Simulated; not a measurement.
# Polarity and tunnelling in HfN/GaN/Sc

Both polarities of the barrier in HfN/GaN/Sc, relaxed and compared. The lower electrode is HfN rock salt(111), the upper one Sc hcp(0001); the barrier is GaN zinc blende(111) (whole bilayers). In the first transport cell, after relaxation, the nearest pair of electrode and barrier is Hf–N at 2.11 Å, along the normal, at the lower face and Sc–Ga at 3.10 Å, at a slant, at the upper one. All share a net of side 3.203 Å, which strains the lower electrode by +0.0 %, the upper one by -3.5 % and the barrier by -0.4 %, against typed lattice constants near PBE's. The first steps treat the bulk electrodes alone.

Program: an electronic-structure code. Level of theory: PBE DFT, plane waves, PAW files, in the first sound run; inputs show where later runs differ. Results are calculated unless marked as measured.

This is a report of a sequence of runs, with most program output left out.

**1. Set-up**

It takes space group Fm-3m (No. 225, cubic). Conventional cell: a = 4.530 Å, b = 4.530 Å, c = 4.530 Å, α = 90.00°, β = 90.00°, γ = 90.00°. Hf has 6 N at 2.26 Å nearest. Nearest to N lie 6 Hf at 2.26 Å. Farther neighbours and most contacts between anions are not listed.

As a file:

```cif
data_structure
_symmetry_space_group_name_H-M 'Fm-3m'
_symmetry_Int_Tables_number 225
_cell_length_a 4.5299
_cell_length_b 4.5299
_cell_length_c 4.5299
_cell_angle_alpha 90.000
_cell_angle_beta 90.000
_cell_angle_gamma 90.000
_cell_volume 92.95
loop_
_atom_site_label
_atom_site_type_symbol
_atom_site_symmetry_multiplicity
_atom_site_Wyckoff_symbol
_atom_site_fract_x
_atom_site_fract_y
_atom_site_fract_z
_atom_site_occupancy
Hf1 Hf 4 a 0.00000 0.00000 0.00000 1
N1 N 4 b 0.50000 0.00000 0.00000 1
```

**2. Layer spacing of the electrode, 6 atoms, electrode HfN rock salt(111)**

The electrode is held to the junction's net and relaxed along the normal; its spacing is used for the ideal lead layers.

File input.yaml:

```yaml
crystal:
  lattice:
    - [3.203, 0.0, 0.0]
    - [-1.6015, 2.7738793683, 0.0]
    - [0.0, 0.0, 7.8465223168]
  atoms:
    - { symbol: Hf, position: [0.0, 0.0, 0.0] }
    - { symbol: "N", position: [0.3333333333, 0.6666666667, 0.1666666667] }
    - { symbol: Hf, position: [0.6666666667, 0.3333333333, 0.3333333333] }
    - { symbol: "N", position: [0.0, 0.0, 0.5] }
    - { symbol: Hf, position: [0.3333333333, 0.6666666667, 0.6666666667] }
    - { symbol: "N", position: [0.6666666667, 0.3333333333, 0.8333333333] }
kpoints:
  mp_grid: { grid: [12, 12, 4] }
scf:
  occupations: { method: fermi_dirac, width: 0.1 }
  max_iter: 150
hamiltonian:
  xc: pbe
relax:
  f_tol: 0.01
  max_steps: 40
  cell: { fix: [a, b, angles] }
```

Run with:

```
$ dft run input.yaml --threads 4 --pin off --max-ram 10240MiB --backend cpu --events-out ev --progress --plain --runs-dir out
```

Run time: 14 s. Hardware: 4 threads of Arm Neoverse V2, shared host; peak memory 0.54 GiB.

This run has no spin polarisation although its electron count is odd.

Relaxation path:

```csv
step,energy less that of the first step (eV),largest force component (eV/Å),pressure (GPa),volume (Å³)
1,0.0000,0.0000,3.24,69.71
2,0.0012,0.0000,-0.41,70.66
3,-0.0035,0.0000,1.18,70.24
4*,-0.0052,0.0000,1.21,70.24
```

Relaxation steps marked * repeat the geometry before them on a plane-wave basis chosen anew for their cell, so energy and pressure can jump there.

The run keeps the 36 symmetry operations that it works with, so distortions that break them were not tested.

```csv
cell as run,before,after,change
a (Å),3.203,3.203,-0.0 %
b (Å),3.203,3.203,-0.0 %
c (Å),7.847,7.905,+0.7 %
volume (Å³/atom),11.62,11.71,+0.7 %
```

The relaxed structure:

```cif
data_structure
_symmetry_space_group_name_H-M 'P 1'
_symmetry_Int_Tables_number 1
_cell_length_a 3.2030
_cell_length_b 3.2030
_cell_length_c 7.9053
_cell_angle_alpha 90.000
_cell_angle_beta 90.000
_cell_angle_gamma 120.000
_cell_volume 70.24
loop_
_atom_site_label
_atom_site_type_symbol
_atom_site_fract_x
_atom_site_fract_y
_atom_site_fract_z
_atom_site_occupancy
Hf1 Hf 0.00000 0.00000 0.00000 1
N2 N 0.33333 0.66667 0.16667 1
Hf3 Hf 0.66667 0.33333 0.33333 1
N4 N 0.00000 0.00000 0.50000 1
Hf5 Hf 0.33333 0.66667 0.66667 1
N6 N 0.66667 0.33333 0.83333 1
```

This step gave:

```
free energy  : -48326.0957 eV
Fermi energy : 23.51 eV
pressure     : 1.214 GPa
```

**3. The strained electrode, 2 atoms, electrode Sc hcp(0001)**

System of this step: Sc. The structure is hexagonal, space group P6_3/mmc (No. 194). The conventional cell has a = 3.203 Å, b = 3.203 Å, c = 5.287 Å, α = 90.00°, β = 90.00°, γ = 120.00°. Sc has 12 Sc at 3.20 to 3.23 Å nearest.

input.yaml, the sections that differ from step 2:

```yaml
crystal:
  lattice:
    - [3.203, 0.0, 0.0]
    - [-1.6015, 2.7738793683, 0.0]
    - [0.0, 0.0, 5.2872903614]
  atoms:
    - { symbol: Sc, position: [0.0, 0.0, 0.0] }
    - { symbol: Sc, position: [0.3333333333, 0.6666666667, 0.5] }
kpoints:
  mp_grid: { grid: [12, 12, 6] }
# scf, hamiltonian, relax: as in step 2
```

Run time: 2.1 s. Hardware: 4 threads; peak memory 0.36 GiB.

The steps of the relaxation:

```csv
step,energy less that of the first step (eV),largest force component (eV/Å),pressure (GPa),volume (Å³)
1,0.0000,0.0000,3.17,46.98
2,-0.0001,0.0000,3.02,47.09
3*,-0.0001,0.0000,3.02,47.09
```

Relaxation steps marked * repeat the geometry before them on a plane-wave basis chosen anew for their cell, so energy and pressure can jump there.

The run keeps the 24 symmetry operations that it works with, so distortions that break them were not tested.

```csv
"conventional cell, symmetrised",before,after,change
a (Å),3.203,3.203,-0.0 %
b (Å),3.203,3.203,-0.0 %
c (Å),5.287,5.301,+0.3 %
volume (Å³/atom),23.49,23.55,+0.3 %
```

The relaxed structure:

```xyz
2
Lattice="3.2030 0.0000 0.0000 -1.6015 2.7739 0.0000 0.0000 0.0000 5.3005" Properties=species:S:1:pos:R:3 pbc="T T T"
Sc    0.0000    0.0000    0.0000
Sc    0.0000    1.8493    2.6503
```

Numbers from this step:

```
free energy  : -4271.6369 eV
Fermi energy : 9.804 eV
pressure     : 3.018 GPa
```

The cell grew by 0.3 % in volume.

**4. Relaxation, polarity N face on the lower electrode**

System of this step: HfN/GaN/Sc. The cell holds 16 atoms: 6 N, 2 Hf, 4 Ga and 4 Sc. Its edges and angles: a = 3.203 Å, b = 3.203 Å, c = 41.252 Å, α = 90.0°, β = 90.0°, γ = 120.0°. Vacuum lies along c.

The starting distances are typed guesses, too rough for a quantity that is exponential in distance. A short slab in vacuum serves: only the barrier and the layers next to it are taken over, and later cells can add or drop layers in the barrier's middle. The dipole correction removes the field that unlike faces would set up across the vacuum.

File input.yaml:

```yaml
crystal:
  lattice:
    - [3.203, 0.0, 0.0]
    - [-1.6015, 2.7738793683, 0.0]
    - [0.0, 0.0, 41.2524334573]
  atoms:
    - { symbol: "N", position: [0.0, 0.0, 0.1939279536] }
    - { symbol: Hf, position: [0.33333333, 0.66666667, 0.2256292039] }
    - { symbol: "N", position: [0.66666667, 0.33333333, 0.2573304542] }
    - { symbol: Hf, position: [0.0, 0.0, 0.2890317045] }
    - { symbol: "N", position: [0.0, 0.0, 0.3498766] }
    - { symbol: Ga, position: [0.33333333, 0.66666667, 0.3658461873] }
    - { symbol: "N", position: [0.33333333, 0.66666667, 0.4137549491] }
    - { symbol: Ga, position: [0.66666667, 0.33333333, 0.4297245364] }
    - { symbol: "N", position: [0.66666667, 0.33333333, 0.4776332983] }
    - { symbol: Ga, position: [0.0, 0.0, 0.4936028856] }
    - { symbol: "N", position: [0.0, 0.0, 0.5415116474] }
    - { symbol: Ga, position: [0.33333333, 0.66666667, 0.5574812347] }
    - { symbol: Sc, position: [0.66666667, 0.33333333, 0.613818284] }
    - { symbol: Sc, position: [0.0, 0.0, 0.6779028715] }
    - { symbol: Sc, position: [0.66666667, 0.33333333, 0.741987459] }
    - { symbol: Sc, position: [0.0, 0.0, 0.8060720464] }
kpoints:
  mp_grid: { grid: [8, 8, 1] }
scf:
  occupations: { method: fermi_dirac, width: 0.1 }
  max_iter: 150
hamiltonian:
  xc: pbe
efield:
  axis: 3
  dipole_correction: true
relax:
  f_tol: 0.04
  max_steps: 90
output:
  forces: true
```

Elapsed: 72 s, on 4 threads; peak memory 1.2 GiB; 4.7 min of CPU time.

Relaxation path:

```csv
step,energy less that of the first step (eV),largest force component (eV/Å)
1,0.0000,6.0757
2,-1.7316,1.7252
3,-2.1982,0.8773
4,-2.3046,0.3044
5,-2.3118,0.1124
6,-2.3132,0.0511
7,-2.3135,0.0055
```

The run keeps the 6 symmetry operations that it works with, so distortions that break them were not tested.

The atoms that moved most (Å):

```csv
atom,dx,dy,dz,length
N1,0.000,0.000,0.508,0.508
N3,0.000,0.000,0.365,0.365
Hf4,0.000,0.000,0.206,0.206
N9,0.000,0.000,-0.197,0.197
N7,0.000,0.000,-0.197,0.197
N11,0.000,0.000,-0.193,0.193
N5,0.000,0.000,-0.190,0.190
Ga6,0.000,0.000,-0.168,0.168
```

Final coordinates:

```cif
data_structure
_symmetry_space_group_name_H-M 'P 1'
_symmetry_Int_Tables_number 1
_cell_length_a 3.2030
_cell_length_b 3.2030
_cell_length_c 41.2524
_cell_angle_alpha 90.000
_cell_angle_beta 90.000
_cell_angle_gamma 120.000
_cell_volume 366.52
loop_
_atom_site_label
_atom_site_type_symbol
_atom_site_fract_x
_atom_site_fract_y
_atom_site_fract_z
_atom_site_occupancy
N1 N 0.00000 0.00000 0.20625 1
Hf2 Hf 0.33333 0.66667 0.22573 1
N3 N 0.66667 0.33333 0.26619 1
Hf4 Hf 0.00000 0.00000 0.29403 1
N5 N 0.00000 0.00000 0.34527 1
Ga6 Ga 0.33333 0.66667 0.36178 1
N7 N 0.33333 0.66667 0.40899 1
Ga8 Ga 0.66667 0.33333 0.42573 1
N9 N 0.66667 0.33333 0.47285 1
Ga10 Ga 0.00000 0.00000 0.48964 1
N11 N 0.00000 0.00000 0.53683 1
Ga12 Ga 0.33333 0.66667 0.55532 1
Sc13 Sc 0.66667 0.33333 0.61555 1
Sc14 Sc 0.00000 0.00000 0.67979 1
Sc15 Sc 0.66667 0.33333 0.74426 1
Sc16 Sc 0.00000 0.00000 0.80693 1
```

Numbers from this step:

- free energy: -57428.9365 eV
- Fermi energy: 6.388 eV

The largest force component on a free atom ends at 0.0055 eV/Å. At one or more of this run's solves the program warned of density in the dipole ramp over its bound, where dipole, forces and levels can be off.

**5. The open system: T(E), polarity N face on the lower electrode, gap between the electrodes 13.26 Å**

This step: PBE DFT, plane waves, PAW files; ballistic transmission by layer matching between semi-infinite leads.

System of this step: HfN/GaN/Sc. The cell holds 30 atoms: 6 Hf, 9 N, 4 Ga and 11 Sc. Its edges and angles: a = 3.203 Å, b = 3.203 Å, c = 66.772 Å, α = 90.0°, β = 90.0°, γ = 120.0°. Regions: left electrode, 11 atoms (6 Hf and 5 N); barrier, 8 atoms (4 N and 4 Ga); right electrode, 11 atoms (11 Sc). Vacuum lies along c.

The relaxed core is set between ideal electrode layers (this cell holds 8 atomic planes between the electrodes; where that differs from the relaxed slab, whole periods were copied in or cut out without a new relaxation), which the solver continues as semi-infinite leads. A wide energy window on a coarse mesh (12×12) shows where the Fermi level lies against the barrier's bands; the projected density of states shows how far the metals' states reach in.

File input.yaml:

```yaml
crystal:
  lattice:
    - [3.203, 0.0, 0.0]
    - [-1.6015, 2.7738793683, 0.0]
    - [0.0, 0.0, 66.7724053534]
  atoms:
    - { symbol: Hf, position: [0.66666667, 0.33333333, 0.1048337253] }
    - { symbol: "N", position: [0.0, 0.0, 0.1245657987] }
    - { symbol: Hf, position: [0.33333333, 0.66666667, 0.1442978722] }
    - { symbol: "N", position: [0.66666667, 0.33333333, 0.1640299456] }
    - { symbol: Hf, position: [0.0, 0.0, 0.183762019] }
    - { symbol: "N", position: [0.33333333, 0.66666667, 0.2034940925] }
    - { symbol: Hf, position: [0.66666667, 0.33333333, 0.2232261659] }
    - { symbol: "N", position: [0.0, 0.0, 0.2429582393] }
    - { symbol: Hf, position: [0.33333333, 0.66666667, 0.2626903128] }
    - { symbol: "N", position: [0.66666667, 0.33333333, 0.2824223862] }
    - { symbol: Hf, position: [0.0, 0.0, 0.2996262268] }
    - { symbol: "N", position: [0.0, 0.0, 0.3312835974] }
    - { symbol: Ga, position: [0.33333333, 0.66666667, 0.3414829271] }
    - { symbol: "N", position: [0.33333333, 0.66666667, 0.370645375] }
    - { symbol: Ga, position: [0.66666667, 0.33333333, 0.3809927912] }
    - { symbol: "N", position: [0.66666667, 0.33333333, 0.4101037171] }
    - { symbol: Ga, position: [0.0, 0.0, 0.4204757605] }
    - { symbol: "N", position: [0.0, 0.0, 0.4496271557] }
    - { symbol: Ga, position: [0.33333333, 0.66666667, 0.4610489607] }
    - { symbol: Sc, position: [0.66666667, 0.33333333, 0.4982612882] }
    - { symbol: Sc, position: [0.0, 0.0, 0.537947613] }
    - { symbol: Sc, position: [0.66666667, 0.33333333, 0.5776385754] }
    - { symbol: Sc, position: [0.0, 0.0, 0.6173295378] }
    - { symbol: Sc, position: [0.66666667, 0.33333333, 0.6570205002] }
    - { symbol: Sc, position: [0.0, 0.0, 0.6967114626] }
    - { symbol: Sc, position: [0.66666667, 0.33333333, 0.736402425] }
    - { symbol: Sc, position: [0.0, 0.0, 0.7760933875] }
    - { symbol: Sc, position: [0.66666667, 0.33333333, 0.8157843499] }
    - { symbol: Sc, position: [0.0, 0.0, 0.8554753123] }
    - { symbol: Sc, position: [0.66666667, 0.33333333, 0.8951662747] }
kpoints:
  mp_grid: { grid: [12, 12, 1] }
scf:
  occupations: { method: fermi_dirac, width: 0.1 }
  max_iter: 150
hamiltonian:
  xc: pbe
output:
  transmission:
    kmesh: [12, 12]
    e_range: [-2, 3]
    de: 0.1
    leads: [[4, 6], [24, 26]]
  dos: { projected: true, e_range: [-6, 5], de: 0.05 }
  write_potential: true
  write_density: true
  volumetric_format: npy
  elf: true
```

Wall time 4.3 min (4 threads); peak memory 4.5 GiB; 17 min of CPU time.

This step gave:

| Quantity | Value |
| --- | --- |
| free energy | -136428.0653 eV |
| Fermi energy | 10.67 eV |
| level to which the leads are filled | 0 eV from the Fermi level |
| transmission at the Fermi level (a spin, zone mean) | 0.001313 |
| channels of the lower lead | 1.375 |
| channels of the upper lead | 1.417 |
| potential step in the lower lead | 97 meV |
| potential step in the upper lead | 7.1 meV |

One spin. Transmission, zone mean against energy, zero at the Fermi level:

```csv
energy (eV),"transmission, zone mean"
-2.00,0.00433
-1.90,0.00722
-1.80,0.00309
-1.70,0.00229
-1.60,0.0261
-1.50,0.00911
-1.30,0.00483
-1.10,0.00373
-1.00,0.00329
-0.80,0.00203
-0.60,0.00110
-0.40,8.7e-4
-0.30,0.00126
-0.10,0.00124
0.00,0.00131
0.10,0.00188
0.20,0.00116
0.40,6.0e-4
0.60,7.0e-4
0.80,0.00102
0.90,0.00150
1.10,0.00241
1.30,0.00603
1.40,0.00404
1.60,0.00947
1.70,0.0316
1.80,0.0192
2.00,0.00328
2.10,0.00407
2.30,0.00966
2.40,0.0189
2.50,0.0102
2.70,0.0186
2.80,0.0303
3.00,0.0474
```

One spin. Table of open channels, zone mean by energy, zero at the Fermi level:

```csv
energy (eV),lower lead,upper lead
-2.00,0.438,0.632
-1.80,0.521,0.625
-1.70,0.521,0.75
-1.50,0.729,0.812
-1.30,0.729,0.771
-1.10,0.812,0.75
-1.00,0.812,0.833
-0.80,1.02,0.562
-0.60,1.10,0.646
-0.40,1.19,0.660
-0.30,1.29,0.882
-0.10,1.33,1.25
0.00,1.38,1.42
0.10,1.38,1.21
0.20,1.29,0.792
0.40,1.5,0.701
0.60,1.71,0.493
0.80,1.62,0.660
0.90,1.71,0.826
1.10,1.67,1.38
1.30,1.71,1.24
1.40,1.62,1.11
1.60,1.97,0.438
1.80,1.67,0.826
2.00,1.77,1.05
2.10,2.02,0.993
2.30,2.23,1.03
2.50,2.40,0.993
2.70,2.73,1.22
2.80,2.69,1.17
3.00,3.02,1.05
```

Transmission over k1 and k2. At 0.0000 eV from the Fermi level.

Ten even steps from '_' (0.00 × 1e-3) to '@' (7.96 × 1e-3):
```
....--____--....________
__--@@..__..@@--________
::__..==____==..__::____
________..__..__________
..--..____________..--..
__..@@==..______..==@@..
....--..____________..--
____________..__..______
::____::__..==____==..__
__________--@@..__..@@--
..________....--____--..
__..__::__..__..__::__..
```
Columns: k1 (b1) from -0.5 to 0.417; rows upwards: k2 (b2) from -0.5 to 0.417.

Open channels of the lower lead over k1 and k2. At 0.0000 eV from the Fermi level.

Ten even steps from '_' (0.00) to '@' (3.00):
```
------****--------------
--------**----------__--
****----****----****----
--******--**--******----
------****@@@@****------
----------@@@@@@--------
--------****@@@@****----
------******--**--******
**----****----****----**
----__----------**------
----------------****----
------**----------**----
```
Columns: k1 (b1) from -0.5 to 0.417; rows upwards: k2 (b2) from -0.5 to 0.417.

Open channels of the upper lead over k1 and k2. At 0.0000 eV from the Fermi level.

Values, 12 rows by 12 columns:
```
2.00 2.00 1.00 2.00 2.00 1.00 2.00 2.00 2.00 2.00 2.00 2.00
2.00 1.00 1.00 1.00 1.00 1.00 1.00 1.00 2.00 2.00 0.00 2.00
2.00 2.00 1.00 1.00 1.00 1.00 1.00 1.00 2.00 2.00 2.00 2.00
2.00 2.00 1.00 1.00 1.00 1.00 1.00 1.00 1.00 2.00 2.00 2.00
2.00 1.00 1.00 1.00 1.00 0.00 0.00 1.00 1.00 1.00 1.00 2.00
2.00 2.00 1.00 1.00 1.00 0.00 0.00 0.00 1.00 1.00 1.00 2.00
2.00 2.00 1.00 1.00 1.00 1.00 0.00 0.00 1.00 1.00 1.00 1.00
2.00 2.00 2.00 2.00 1.00 1.00 1.00 1.00 1.00 1.00 1.00 2.00
2.00 2.00 2.00 2.00 2.00 1.00 1.00 1.00 1.00 1.00 1.00 2.00
2.00 2.00 0.00 2.00 2.00 1.00 1.00 1.00 1.00 1.00 1.00 1.00
2.00 2.00 2.00 2.00 2.00 2.00 2.00 1.00 2.00 2.00 1.00 2.00
2.00 2.00 2.00 2.00 2.00 2.00 2.00 2.00 2.00 2.00 2.00 2.00
```
Columns: k1 (b1) from -0.5 to 0.417; rows upwards: k2 (b2) from -0.5 to 0.417.

Projected DOS an atom over height of the atomic layer and energy from the Fermi level. Layers: Hf N Hf N Hf N Hf N Hf N Hf N Ga N Ga N Ga N Ga Sc Sc Sc Sc Sc Sc Sc Sc Sc Sc Sc; projections on atoms miss part of the total, and the computed bands can run out at the top of the range; a column is the mean of 2 neighbouring layers, the last of those left over.

Ten even steps from '0' (0.00 states/eV) to '9' (2.31 states/eV), each cell a mean:
```
311121000487779
321121000476665
211111000399998
111111000578778
111112000133337
301112000466668
301011000377778
211111000255544
211111001344444
100001001233333
210000012233333
000001122122222
000001222111111
000002332111111
000003232111111
000003222100000
011003222000000
222212222000000
322312211000000
644532211000000
577762000000000
356561001000000
```
Columns: height of the atomic layer (Å) from 7.66 to 58.5 (not evenly spaced); rows upwards: energy from the Fermi level (eV) from -6 to 2.25.

Valence density in the ca plane at fractional y = 0.000, with atoms of N and Hf and Ga and Sc within 0.2 Å of it. It is the smooth field of the valence electrons, not physical close to the nuclei.

Ten steps, logarithmic in the rise over the least value, from '0' (0 e/Å³) to '9' (38 e/Å³), each cell a mean:
```
00000000026862234431000000000014664200000000
00000000012321122221000000000002332000000000
01111000011100001111000000000000010000001000
01221100111000000011000011100000000000011100
01111000111100000111000001100000000000011100
00110000011110011111000000000001221000000000
00000000014541123321000000000013553100000000
00000000027973244431000000000014665200000000
```
Columns run along c (16.0 Å, from fractional 0.36 to 0.60 of the cell), rows up along a (3.2 Å). Atoms in or near the plane, at fractional coordinates: Ga at (0.42, 0.00), N at (0.45, 0.00), Sc at (0.54, 0.00).

Electrostatic potential energy in the ca plane at fractional y = 0.000, with atoms of N and Hf and Ga and Sc within 0.2 Å of it. With pseudopotentials it is smooth inside the atoms' cores, unlike the true potential.

Values in eV, 5 rows by 16 columns, each cell a mean:
```
 15  15  15  15  15  14  11   5 -19   7   9  -9 -28   0   9   2
 15  15  15  15  15  13   5   3   8   1   6   5  -3   8   3   3
 15  15  15  15  15  13   1  -2   8  -5   3   9   7   9  -1  -2
 15  15  15  15  15  14   7   5   4   4   7   2 -12   6   5   5
 15  15  15  15  15  14  12   4 -27   8  10 -12 -28  -2  10   0
```
Columns run along c (16.0 Å, from fractional 0.00 to 0.24 of the cell; values clipped at the 3rd and 97th percentile), rows up along a (3.2 Å). Atoms in or near the plane, at fractional coordinates: N at (0.12, 0.00), Hf at (0.18, 0.00).

ELF in the ca plane at fractional y = 0.000, with atoms of N and Hf and Ga and Sc within 0.2 Å of it. It is the smooth field of the valence electrons, not physical close to the nuclei.

Values, 5 rows by 16 columns, each cell a mean:
```
0.24 0.67 0.65 0.21 0.22 0.74 0.46 0.69 0.66 0.08 0.10 0.08 0.14 0.12 0.29 0.68
0.16 0.35 0.30 0.16 0.36 0.26 0.16 0.44 0.32 0.20 0.43 0.18 0.32 0.37 0.18 0.46
0.25 0.16 0.17 0.23 0.50 0.27 0.16 0.16 0.20 0.31 0.56 0.21 0.42 0.54 0.10 0.16
0.14 0.50 0.43 0.15 0.28 0.39 0.22 0.59 0.45 0.15 0.33 0.16 0.25 0.28 0.23 0.62
0.29 0.61 0.64 0.25 0.25 0.80 0.53 0.60 0.66 0.08 0.06 0.05 0.13 0.12 0.29 0.56
```
Columns run along c (16.0 Å, from fractional 0.22 to 0.46 of the cell), rows up along a (3.2 Å). Atoms in or near the plane, at fractional coordinates: N at (0.24, 0.00), Hf at (0.30, 0.00), N at (0.33, 0.00), Ga at (0.42, 0.00), N at (0.45, 0.00).

At the Fermi level the transmission is 0.0013, as a zone mean for one spin on this coarse mesh. At the Fermi level the layers of this cell's barrier hold from 0.0056 to 0.26 states an eV and atom. In the worse lead the potential repeats within 97 meV, which the program flags as too much for a lead, so G carries that doubt.

[end of part 1 of 3]

[Logs are printed without paths, hosts, clocks, repeated set-up lines and the standing remarks that a program may print on its own settings, such as how far it seeks lower states.]

[Hosts, paths, dates, database ids (printed as entryN), source tags and the programs' standing remarks are cut or masked in the printed files.]
